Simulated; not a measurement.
# SrO (model cell, started as zinc blende): vibrational entropy S against temperature, fitted and tested on a withheld row

System: SrO (model cell, started as zinc blende), 1 Sr and 1 O in the cell, space group F-43m. Cell as run: a = 3.917, b = 3.917, c = 3.917 Å, angles 60.0, 60.0, 60.0°, 2 atoms. From the study “SrO (model cell, started as zinc blende): from the cell to its phonons”.

Method: DFT PBEsol, scalar-relativistic, plane waves, PAW; PAW set soft_1. Settings shared by all rows: cutoff 420 eV, 8×8×8 k-mesh, 4×4×4 q-mesh, fixed occupations, PAW set soft 1. The program's warnings: phonon interpolation lacks quadrupole term. Without the field, the optical modes at Γ form one degenerate level at 326 cm⁻¹. With the macroscopic field of the longitudinal modes the top of the zone-centre spectrum lies at 468 cm⁻¹, against 326 cm⁻¹ without it. The starting cell was built on a prototype and not taken from a measurement, so the phase need not exist. These are harmonic frequencies at zero temperature: anharmonic shifts, linewidths and thermal expansion are left out.

Harmonic thermodynamic functions per atom, from the density of states. Interpolated from a 4×4×4 q mesh.

Computed values, one withheld:

```
temperature (K)  vibrational entropy S (J/mol-atom/K)
              0                                  0.00
             50                                  3.14
            100                                  9.07
            200                                 19.97
            300                                     ?
            400                                 34.89
            500                                 40.13
            600                                 44.50
            700                                 48.24
            800                                 51.50
            900                                 54.39
           1000                                 56.98
```

**Question.** Choose a law, fit it, and give the withheld vibrational entropy S (temperature = 300 K).

**Law.** At high temperature the harmonic entropy is S = 3R [ln(T/θ₀) + 1] + b/T², with kθ₀ the geometric mean of ħω, so S − 3R ln T is a straight line in 1/T² (3R = 24.943 J/(mol K), T in K). Only rows from 300 K up are used. In symbols, S − 3R ln T = c0 + c1 (10⁴/T²), with vibrational entropy S in J/mol-atom/K.

**Fit.** Least squares on 7 rows: the means are 0.026951 for 10⁴/T² and -115.073 for S − 3R ln T; the sums about the means are Sxx = 0.00210642 and Sxy = 0.030605. So c1 = Sxy/Sxx = 14.5294 and c0 = -115.073 − c1 × 0.026951 = -115.465.

```
temperature (K)    10⁴/T²  S − 3R ln T  computed     fit  computed − fit
            400    0.0625    -114.5575     34.89  34.891          -0.001
            500      0.04    -114.8835     40.13  40.130           0.000
            600  0.027778    -115.0612     44.50  44.500           0.000
            700  0.020408    -115.1662     48.24  48.238           0.002
            800  0.015625    -115.2369     51.50  51.499           0.001
            900  0.012346    -115.2849     54.39  54.389           0.001
           1000      0.01    -115.3229     56.98  56.983          -0.003
```

The intercept is 3R (1 − ln θ₀), so θ₀ = exp(1 − c0/3R) = 278 K, or 194 cm⁻¹.

**Prediction.** At temperature = 300 K, 10⁴/T² = 0.11111, the fit gives S − 3R ln T = -113.8506, so the law predicts 28.421 J/mol-atom/K. The computed value is 28.37 J/mol-atom/K, 0.051 below the prediction (0.2 % of it). The row lies beyond the fitted rows, so this is an extrapolation.

So the prediction fails: the law follows the fitted rows but not this one.

Run time: 30 s on 4 threads of AMD EPYC 9R14 (Zen 4), shared host (DFPT phonons, PBEsol, SrO, 2 atoms, k-mesh 8×8×8, cutoff 420 eV, q-mesh 4×4×4).

[Logs are printed without paths, hosts, clocks, repeated set-up lines and the standing remarks that a program may print on its own settings, such as how far it seeks lower states.]

[Hosts, paths, dates, database ids (printed as entryN), source tags and the programs' standing remarks are cut or masked in the printed files.]
